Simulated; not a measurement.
## AlGaP2: gaps of superlattices

Aim: follow the gap through superlattices (AlGaP2).

Method: LDA, HSE06 and G0W0, plane waves, PAW.

The structure was built from a prototype and need not be the compound's stable phase.

## (1) The starting structure

It takes space group P-4m2 (No. 115, tetragonal). Conventional cell: a = 3.832 Å, b = 3.832 Å, c = 5.405 Å, α = 90.00°, β = 90.00°, γ = 90.00°. Nearest to Ga lie 4 P at 2.34 Å. P has 2 Ga at 2.34 Å and 2 Al at 2.35 Å nearest. Nearest to Al lie 4 P at 2.35 Å. It derives from GaP. Farther neighbours are not listed.

The structure was relaxed with LDA. The runs that relaxed it are not among those shown. The default PAW set here is soft_2. Its files were made with PBE.

## (2) AlGaP2, (GaP)1(AlP)1 along [001]: LDA

Levels along a band path, at the cheap level, show where the edges lie and whether the meshes to come will hold them.

This step: DFT, LDA, plane waves, PAW.

input.yaml reads:

```yaml
crystal:
  lattice:
    - [3.8317978724, 0.0, 0.0]
    - [0.0, 3.8317970841, 0.0]
    - [0.0, 0.0, 5.4048412169]
  atoms:
    - { symbol: Ga, position: [0.0, 0.0, 0.124988612] }
    - { symbol: P, position: [0.5, 0.0, 0.3742376891] }
    - { symbol: Al, position: [0.5, 0.5, 0.6249884889] }
    - { symbol: P, position: [0.0, 0.5, 0.8757393448] }
kpoints:
  mp_grid: { grid: [6, 6, 4] }
  band_path:
    path:
      - [[0.0, 0.0, 0.0], [0.0, 0.5, 0.0], [0.5, 0.5, 0.0], [0.0, 0.0, 0.0], [0.0, 0.0, 0.5], [0.0, 0.5, 0.5], [0.5, 0.5, 0.5], [0.0, 0.0, 0.5]]
      - [[0.0, 0.5, 0.0], [0.0, 0.5, 0.5]]
      - [[0.5, 0.5, 0.0], [0.5, 0.5, 0.5]]
    npoints: 10
hamiltonian:
  xc: lda
scf:
  occupations: { method: fermi_dirac, width: 0.02 }
  n_extra_bands: 5
output:
  eigenvalues: true
  write_density: true
  write_potential: true
  elf: true
  volumetric_format: npy
```

On the command line:

```
dft run input.yaml --threads 3 --pin off --max-ram 92160MiB --backend cuda --events-out ev --progress --plain --runs-dir out --devices 1 --max-vram 13GiB  # rebuilt from the run's record
```

Numbers of over 12 decimals in the logs are rounded to 6 here.

Log:

```text
scf.n_extra_bands = 5 over 13 filled bands (N_el = 26.0): the run solves 18 bands
GPUs: using 1 of 1 available (devices: 1).
Engine: dft, x86_64-unknown-linux-gnu
Pseudopotentials: kind: paw
Pseudopotential: Ga, paw, valence charge 13, recommended cutoff 420 eV (normal), Ga.paw
Pseudopotential: P, paw, valence charge 5, recommended cutoff 420 eV (normal), P.paw
Pseudopotential: Al, paw, valence charge 3, recommended cutoff 420 eV (normal), Al.paw
Functional definition: SPW92
  exchange = slater_x
  correlation = pw_c
device memory: the entry about to start is reckoned to put 1.0 GiB on a device that reports 40.5 GiB free (of which the cap on the GPU budget leaves the run 13.0 GiB)
GPU FFT provider: cuFFT
GPU libraries: cuBLAS 13.8.2, cuFFT 12.4.0, cuSOLVER 12.3.4
Crystal: 4 atoms, lattice volume = 79.358 Å³
Basis set: ecut = 420 eV, 1523 PW (Γ)
Bands: 18, of which v1, the nominal top of the filled ones, is band 13 counted from 1 (12 counted from 0)
Symmetry: 8 space group operations
Space group: P-4m2 (ITA 115), of the structure as read, at distance tolerance 4.3e-5 Å
k-points: 30 of 144 (time reversal used)
Non-local potential: Ga, projectors of the file, l = 0: 2, l = 1: 2, l = 2: 3, l = 3: 1
Non-local potential: P, projectors of the file, l = 0: 2, l = 1: 2, l = 2: 2
Non-local potential: Al, projectors of the file, l = 0: 2, l = 1: 2, l = 2: 1
PAW form: soft (Blöchl's): semilocal exchange-correlation on the pseudo side does not see the compensation charge
PAW frozen core: Ga, regenerated for the run's functional, and the local potential with it (the file was generated under x = pbe(κ = 0.804, μ = 0.219515), c = pbe(β = 0.066725))
PAW frozen core: P, regenerated for the run's functional, and the local potential with it (the file was generated under x = pbe(κ = 0.804, μ = 0.219515), c = pbe(β = 0.066725))
PAW frozen core: Al, regenerated for the run's functional, and the local potential with it (the file was generated under x = pbe(κ = 0.804, μ = 0.219515), c = pbe(β = 0.066725))
PAW one-centre angular grid: Ga, 590 points (default); XC on 64 Gauss nodes
PAW one-centre angular grid: P, 110 points (default); XC on 64 Gauss nodes
PAW one-centre angular grid: Al, 110 points (default); XC on 64 Gauss nodes
Initial density: superposition of atomic densities (neutral atoms: chi_scale 0, normalization atom), corrected by the library's trained network
Initial wavefunctions: pseudopotential atomic-orbital guess
GPU buffer pool allocated for 29160 grid points (all kernels)
GPU transforms: local potential and band sums: pruned to the plane-wave sphere, on 25×25×40
Functional: x = slater, c = lda
SCF iter   1: F=—  HF=-5673.793405 eV  |F-HF|=—  |Δ(HF+E_count)|=         —  Δρ=5.47e-3  dr2=2.33e-2  ethr=1.77e-3  ⟨swp⟩=9.1  Hψ=3807  notcnv=0
preconditioner: auto → none  [insulator: Δε(μ)=1.386 eV  Ē_g=12.727 eV  σ=0.020 eV  W_gap=1.00  n_scr=14 (ndim 8)  ℏωp=21.3 eV  f_vac=0.000  D(μ)=0.00/eV (n_scr^D=0)  ε∞_Penn≈3.8]
SCF iter   2: F=—  HF=-5673.784625 eV  |F-HF|=—  |Δ(HF+E_count)|=   8.78e-3  Δρ=2.59e-3  dr2=2.81e-3  ethr=8.95e-5  ⟨swp⟩=3.3  Hψ=1236  notcnv=0  defer=30
SCF iter   3: F=—  HF=-5673.784044 eV  |F-HF|=—  |Δ(HF+E_count)|=   5.81e-4  Δρ=9.01e-4  dr2=8.04e-4  ethr=1.08e-5  ⟨swp⟩=2.1  Hψ=1025  notcnv=0  defer=30
SCF iter   4: F=—  HF=-5673.783810 eV  |F-HF|=—  |Δ(HF+E_count)|=   2.34e-4  Δρ=3.32e-4  dr2=1.28e-4  ethr=3.09e-6  ⟨swp⟩=2.0  Hψ=965  notcnv=0  defer=30
SCF iter   5: F=—  HF=-5673.783785 eV  |F-HF|=—  |Δ(HF+E_count)|=   2.54e-5  Δρ=8.13e-5  dr2=8.49e-6  ethr=4.92e-7  ⟨swp⟩=2.2  Hψ=676  notcnv=0  defer=30
SCF iter   6: F=—  HF=-5673.783826 eV  |F-HF|=—  |Δ(HF+E_count)|=   4.09e-5  Δρ=1.70e-5  dr2=2.23e-7  ethr=3.27e-8  ⟨swp⟩=2.7  Hψ=1063  notcnv=0  defer=30
SCF iter   7: F=-5673.783826 eV  HF=-5673.783826 eV  |F-HF|=4.15e-9  |Δ(HF+E_count)|=   8.88e-9  Δρ=3.80e-6  dr2=1.00e-8  ethr=3.85e-10  ⟨swp⟩=7.8  Hψ=1950  notcnv=0
SCF 1 converged in 7 iterations: F = -5673.783826 eV  dr2 = 1.00e-8
[...]
device memory: the entry about to start is reckoned to put 1.9 GiB on a device that reports 34.4 GiB free (of which the cap on the GPU budget leaves the run 13.0 GiB)
NSCF: frozen V_eff on 93 k-points, pencils in batches of 32, up to order 80
SCF converged after 7 iterations
Free energy (F): -5673.783826 eV
Harris-Foulkes:  -5673.783826 eV  (|F-HF|=4.15e-9)
Internal energy: -5673.783826 eV  (E = F + TS)
E sigma→0 (E₀):  -5673.783826 eV
Fermi energy:    6.817101 eV
--- Per-component energies (eV) ---
  E_band       = -63.878403
  E_kinetic    = 282.185593
  E_local      = -2578.074215  (includes V_loc(G=0)·N_el)
  E_nonlocal   = 509.023831
  E_hartree    = 1184.383549
  E_xc         = -231.481642
  E_vxc        = -210.894321  (∫ρ·V_xc dr)
  E_paw        = -3436.661280  (= ΣΔE_a)
  E_vpaw       = -434.889516  (= ΣTr[D̂ρ^β])
  E_aug_tail   = -0.000115  (compensation charges beyond the density's cutoff)
  E_ewald      = -1405.178445
  E_core_change = 2.018899  (= ΣΔE_core)
  E_smearing   = -0.000000  (= −TS)
  E_closure    = 0.000000  (closes the sum)
  Σ components = -5673.783826   (vs F -5673.783826, Δ=0.00e0)
--- Band table (eV; the first three rows and the last of 30) ---
  k-point 0: bands = [... 9 lower, 3.6178, 6.0573, 6.1010, 6.1010, 7.5896, 7.8278, 8.9140, 10.2411, ... 1 higher]
  k-point 1: bands = [... 9 lower, 3.8563, 4.7892, 5.5263, 5.5263, 7.6906, 8.5857, 9.5467, 10.0241, ... 1 higher]
  k-point 2: bands = [... 9 lower, 4.4078, 4.4078, 4.7096, 4.7096, 8.2681, 8.6156, 9.9268, 9.9584, ... 1 higher]
  k-point 29: bands = [... 9 lower, 2.4748, 2.7199, 2.8507, 2.8507, 10.4972, 10.4972, 11.2655, 11.8065, ... 1 higher]
```

It took 5 s on 1 × NVIDIA H100 80GB HBM3 (shared by 6 runs) with 3 threads of AMD EPYC 7R13 (Zen 3), shared host; peak memory 0.92 GiB.

This step gave:

```
filled bands         : 13
gap                  : 1.419 eV
valence top at       : Γ
conduction bottom at : k = (0.450, 0.450, 0.000)
least direct gap     : 1.489 eV
```

The gap is indirect, with the least direct gap 0.07 eV higher.

## (3) AlGaP2, (GaP)1(AlP)1 along [001]: G0W0

Now the one-shot GW correction: screening in the RPA, then the self-energy of the levels asked for.

This step: G0W0 on LDA, plane waves, PAW.

input.yaml, the sections that differ from step 2:

```yaml
kpoints:
  mp_grid: { grid: [4, 4, 4] }
scf:
  occupations: { method: fixed }
gw:
  n_empty_bands: 236
  ecut_chi: 120.0
  qp_bands: [v2, c2]
  qp_kpoints: band_edges
  screening: { model: contour_deformation }
# crystal, hamiltonian: as in step 2
# output: removed
```

Log:

```text
GPUs: using 1 of 1 available (devices: 1).
[...]
GPU FFT provider: cuFFT
GPU libraries: cuBLAS 13.8.2, cuFFT 12.4.0, cuSOLVER 12.3.4
Crystal: 4 atoms, lattice volume = 79.358 Å³
Basis set: ecut = 420 eV, 1523 PW (Γ)
Bands: 17, of which v1, the nominal top of the filled ones, is band 13 counted from 1 (12 counted from 0)
Symmetry: 8 space group operations
[...]
k-points: 18 of 64 (time reversal used)
[...]
GPU buffer pool allocated for 29160 grid points (all kernels)
[...]
SCF iter   1: F=—  HF=-5673.713467 eV  |F-HF|=—  |Δ(HF+E_count)|=         —  Δρ=5.14e-3  dr2=1.86e-2  ethr=1.77e-3  ⟨swp⟩=4.9  Hψ=1503  notcnv=0  defer=33
[...]
SCF iter   7: F=-5673.705018 eV  HF=-5673.705018 eV  |F-HF|=2.28e-9  |Δ(HF+E_count)|=   2.30e-9  Δρ=3.85e-6  dr2=9.10e-9  ethr=3.85e-10  ⟨swp⟩=7.8  Hψ=1518  notcnv=0
SCF 1 converged in 7 iterations: F = -5673.705018 eV  dr2 = 9.10e-9
[...]
NSCF: frozen V_eff on 18 k-points, pencils in batches of 32, up to order 68
[...]
NSCF: frozen V_eff on 18 k-points
G₀W₀ screening: q 1/18
[... further progress lines ...]
SCF converged after 7 iterations
Free energy (F): -5673.705018 eV
[...]
Internal energy: -5673.705018 eV  (E = F + TS)
E sigma→0 (E₀):  -5673.705018 eV
Fermi energy:    6.115654 eV
[...]
--- Band table (eV; the first three rows and the last of 18) ---
  k-point 0: bands = [... 9 lower, 3.6282, 6.0683, 6.1157, 6.1157, 7.5903, 7.8318, 8.9224, 10.2442]
  k-point 1: bands = [... 9 lower, 3.8670, 4.7992, 5.5395, 5.5395, 7.6925, 8.5882, 9.5500, 10.0324]
  k-point 2: bands = [... 9 lower, 4.4185, 4.4185, 4.7218, 4.7218, 8.2708, 8.6177, 9.9298, 9.9629]
  k-point 17: bands = [... 9 lower, 2.4842, 2.7281, 2.8567, 2.8567, 10.5031, 10.5031, 11.2771, 11.8146]
--- G₀W₀: contour deformation, 7 samples at zero and on the imaginary axis and 1 off it, 64 q-points, 236 empty bands' worth ---
  eigenvalues of the whole cell's RPA ε∞ on this k-mesh (on a slab, of 1 + 4πα/V) = 10.1036, 12.0368, 12.0368; static W/v taken at q = 0 is 0.085644
  bands read: the sum over 249 bands ends inside a degenerate multiplet in 2 slots, whose members it reads at an even weight; the widest, k=15: bands 249 to 250 (counted from 1) at 1/2 each
  gw.qp_kpoints: band_edges: 8 of 18 stored k-points solved, in 1 pass; an edge of the gap read off the rows below is read off those points alone
    valence top: of the k-points left out ik 7 came nearest to being solved in a further pass, in band 13 (counted from 1, as in the quasiparticle table): it holds the edge there only if its correction is more favourable than any solved in that band by at least 1.020 eV; those differ by 0.108 eV
    conduction bottom: of the k-points left out ik 2 came nearest to being solved in a further pass, in band 14 (counted from 1, as in the quasiparticle table): it holds the edge there only if its correction is more favourable than any solved in that band by at least 0.736 eV; those differ by 0.267 eV
    ik  band        ε_KS         Σx   Σc(E_QP)       V_xc       Z   E_QP_lin       E_QP  E_QP is
     0    12      6.1157   -16.6773     1.3547   -14.8945  0.7622     5.6856     5.6875  root
     0    13      6.1157   -16.6773     1.3547   -14.8945  0.7622     5.6856     5.6875  root
     0    14      7.5903    -6.6292    -3.8092   -10.6920  0.7876     7.8445     7.8438  root
     0    15      7.8318    -8.0301    -4.0090   -12.5010  0.7827     8.2960     8.2937  root
     1    12      5.5395   -16.2860     1.5095   -14.3362  0.7589     5.0968     5.0991  root
     1    13      5.5395   -16.2860     1.5095   -14.3362  0.7589     5.0968     5.0991  root
     1    14      7.6925    -6.6683    -3.9005   -10.9067  0.7864     8.0316     8.0304  root
     1    15      8.5882    -6.8657    -4.1511   -11.3883  0.7810     8.9615     8.9597  root
[...]
15    12      3.6398   -15.8564     2.1386   -13.2233  0.7406     3.1406     3.1453  root
    15    13      3.7041   -15.7916     2.2553   -12.9999  0.7375     3.1621     3.1677  root
    15    14      7.5350    -6.2070    -3.7637   -10.2214  0.7905     7.7864     7.7857  root
    15    15      7.5350    -6.2070    -3.7637   -10.2214  0.7905     7.7864     7.7857  root
```

Elapsed: 20 s, on 1 × NVIDIA H100 80GB HBM3 (shared by 6 runs) with 3 threads; peak memory 1.3 GiB.

This step gave:

| Quantity | Value |
| --- | --- |
| bands summed | 249 |
| RPA ε∞ on this mesh (eigenvalues) | 10.10, 12.04, 12.04 |
| plane waves in the screening matrix | 229 |
| q-points in the mesh | 64 |
| G0W0 gap on the mesh | 2.098 eV |
| k of the valence top | 0, 0, 0 |
| k of the conduction bottom | -0.5, -0.5, 0 |
| starting gap on the mesh | 1.419 eV |
| Z at the valence top | 0.7622 |
| Z at the conduction bottom | 0.7905 |
| least direct G0W0 gap on the computed points | 2.156 eV |

The gap on the mesh goes from 1.42 eV to 2.10 eV, a correction of +0.68 eV. Between the two edge states, bare exchange in place of the xc potential would open the gap by 5.80 eV, and correlation takes back 5.12 eV.

## (4) AlGaP2, (GaP)1(AlP)1 along [001]: HSE06

HSE06 mixes in a quarter of exact exchange at short range. Exchange couples all pairs of k points, which makes a full band path dear, so levels are read on the mesh and at chosen points.

This step: DFT, HSE06, plane waves, PAW.

Changes to input.yaml since step 3:

```diff
@@ -12,11 +12,22 @@
   mp_grid: { grid: [4, 4, 4] }
+  band_path:
+    path:
+      - [0.0, 0.0, 0.0]
+      - [0.0, 0.5, 0.0]
+      - [0.5, 0.5, 0.0]
+      - [0.0, 0.0, 0.5]
+      - [0.0, 0.5, 0.5]
+      - [0.5, 0.5, 0.5]
+      - [0.45, 0.45, 0.0]
+    npoints: 1
 hamiltonian:
-  xc: lda
+  xc: hse06
 scf:
   occupations: { method: fixed }
-gw:
-  n_empty_bands: 236
-  ecut_chi: 120.0
-  qp_bands: [v2, c2]
-  qp_kpoints: band_edges
-  screening: { model: contour_deformation }
+  n_extra_bands: 5
+output:
+  eigenvalues: true
+  write_density: true
+  write_potential: true
+  elf: true
+  volumetric_format: npy
```

Log:

```text
[...]
GPUs: using 1 of 1 available (devices: 1).
[...]
davidson cushion auto → on  (no smearing: the cushion is to keep the highest requested band from converging to the state above it; pin scf.eigensolver.cushion to override)
[...]
GPU FFT provider: cuFFT
GPU libraries: cuBLAS 13.8.2, cuFFT 12.4.0, cuSOLVER 12.3.4
Crystal: 4 atoms, lattice volume = 79.358 Å³
Basis set: ecut = 420 eV, 1523 PW (Γ)
Bands: 18, of which v1, the nominal top of the filled ones, is band 13 counted from 1 (12 counted from 0)
Symmetry: 8 space group operations
[...]
k-points: 18 of 64 (time reversal used)
[...]
GPU buffer pool allocated for 29160 grid points (all kernels)
[...]
SCF iter   1: F=—  HF=-5833.841092 eV  |F-HF|=—  |Δ(HF+E_count)|=         —  Δρ=1.31e-3  dr2=1.64e-3  ethr=1.77e-3  ⟨swp⟩=9.4  Hψ=1721  notcnv=0
[...]
hybrid SCF converged: 2 outer / 11 inner (+2 warm-up), last move |dexx| = 8.85e-7 eV, tail = 2.77e-8 eV
Stability not checked: this state was not tested for a lower state beside it, because the functional holds exact exchange (a hybrid, or Hartree-Fock), whose exchange loop this test does not read (fock_operator; see scf.lower_state_search)
Free energy (F): -5835.952296 eV
Frozen-core exchange: fock
[...]
Internal energy: -5835.952296 eV  (E = F + TS)
E sigma→0 (E₀):  -5835.952296 eV
Fermi energy:    5.854308 eV
[...]
--- Band table (eV; the first three rows and the last of 18) ---
  k-point 0: bands = [... 9 lower, 3.1526, 5.8444, 5.8543, 5.8543, 8.1470, 8.5585, 9.8023, 11.0149, ... 1 higher]
  k-point 1: bands = [... 9 lower, 3.4180, 4.5554, 5.2494, 5.2494, 8.3154, 9.2701, 10.3081, 10.9259, ... 1 higher]
  k-point 2: bands = [... 9 lower, 4.0322, 4.0322, 4.3581, 4.3581, 8.9648, 9.2944, 10.7203, 10.7251, ... 1 higher]
  k-point 17: bands = [... 9 lower, 1.9965, 2.1759, 2.4000, 2.4000, 11.1869, 11.1869, 12.2847, 12.7127, ... 1 higher]
```

Wall time 13 s (1 × NVIDIA H100 80GB HBM3 (shared by 6 runs) with 3 threads); peak memory 1.4 GiB; 19 s of CPU time.

Numbers from this step:

| Property | Result |
| --- | --- |
| gap | 2.240 eV |
| valence top at | Γ |
| conduction bottom at | M |
| least direct gap | 2.293 eV |
| exact-exchange fraction | 0.25 |

The gap stands +0.82 eV against LDA.

## (5) AlGaP2, (GaP)1(AlP)1 along [001]: LDA+SOC

Spin-orbit coupling can split or shift the edges; a non-collinear run measures by how much.

This step: DFT, LDA with spin-orbit coupling, plane waves, PAW.

Changes to input.yaml since step 4:

```diff
@@ -11,3 +11,3 @@
 kpoints:
-  mp_grid: { grid: [4, 4, 4] }
+  mp_grid: { grid: [6, 6, 4] }
   band_path:
@@ -23,11 +23,10 @@
 hamiltonian:
-  xc: hse06
+  xc: lda
 scf:
   occupations: { method: fixed }
-  n_extra_bands: 5
+  n_extra_bands: 10
+magnetization:
+  noncollinear: true
+  spin_orbit: true
 output:
   eigenvalues: true
-  write_density: true
-  write_potential: true
-  elf: true
-  volumetric_format: npy
```

Log:

```text
[...]
GPUs: using 1 of 1 available (devices: 1).
[...]
non-collinear run that drives no moment, with spin-orbit: no starting moment large enough to seed its density (crystal.atoms[].spin), no starting occupations that ask for one, no magnetisation constraint and no magnetic field, so the semilocal B_xc is pinned to zero
[...]
GPU FFT provider: cuFFT
GPU libraries: cuBLAS 13.8.2, cuFFT 12.4.0, cuSOLVER 12.3.4
Crystal: 4 atoms, lattice volume = 79.358 Å³
Basis set: ecut = 420 eV, 1523 PW (Γ)
Bands: 36, of which v1, the nominal top of the filled ones, is band 26 counted from 1 (25 counted from 0)
Symmetry: 8 space group operations + 8 with time reversal
[...]
k-points: 30 of 144 (time reversal used)
Projection manifold: j_resolved (fully-relativistic pseudo-atomic orbitals)
[...]
GPU buffer pool allocated for 29160 grid points (all kernels)
[...]
SCF converged after 8 iterations
Magnetization: |M| = 0.0000 μB,  M = (+0.0000, +0.0000, +0.0000) μB
Absolute magnetization: 0.0000 μB (∫|m|)
  site 0: m = (+0.0000, +0.0000, +0.0000) μB, |m| = 0.0000 μB  (R = 0.97 Å)
  site 1: m = (+0.0000, +0.0000, +0.0000) μB, |m| = 0.0000 μB  (R = 0.97 Å)
  site 2: m = (+0.0000, +0.0000, +0.0000) μB, |m| = 0.0000 μB  (R = 0.97 Å)
  site 3: m = (+0.0000, +0.0000, +0.0000) μB, |m| = 0.0000 μB  (R = 0.97 Å)
Free energy (F): -5673.864982 eV
[...]
Internal energy: -5673.864982 eV  (E = F + TS)
E sigma→0 (E₀):  -5673.864982 eV
Fermi energy:    6.125769 eV
[...]
--- Band table (eV; the first three rows and the last of 30) ---
  k-point 0: bands = [... 22 lower, 6.1039, 6.1039, 6.1258, 6.1258, 7.5895, 7.5895, 7.8282, 7.8282, ... 6 higher]
  k-point 1: bands = [... 22 lower, 5.5094, 5.5094, 5.5432, 5.5432, 7.6905, 7.6905, 8.5858, 8.5858, ... 6 higher]
  k-point 2: bands = [... 22 lower, 4.6945, 4.6945, 4.7245, 4.7245, 8.2681, 8.2681, 8.6147, 8.6147, ... 6 higher]
  k-point 29: bands = [... 22 lower, 2.8353, 2.8353, 2.8661, 2.8661, 10.4956, 10.4956, 10.4984, 10.4984, ... 6 higher]
```

Run time: 4.3 s. Hardware: 1 × NVIDIA H100 80GB HBM3 (shared by 6 runs) with 3 threads; peak memory 0.93 GiB.

This step gave:

- gap: 1.392 eV
- valence top at: Γ
- conduction bottom at: k = (0.450, 0.450, 0.000)
- least direct gap: 1.464 eV

The gap stands −0.03 eV against LDA.

(Continued in part 2 of 4.)

[Paths, hosts, dates, memory and timing lines, banners, echoed tables and standing remarks are left out of the program output.]

[Logs are printed without paths, hosts, clocks, repeated set-up lines and the standing remarks that a program may print on its own settings, such as how far it seeks lower states.]

[Runs of the session that timed out or met a known fault of the program may be left out.]

[Cells called generated may have been cut or substituted from an entry of the Crystallography Open Database or the Materials Project.]

[Hosts, paths, dates, database ids (printed as entryN), source tags and the programs' standing remarks are cut or masked in the printed files.]
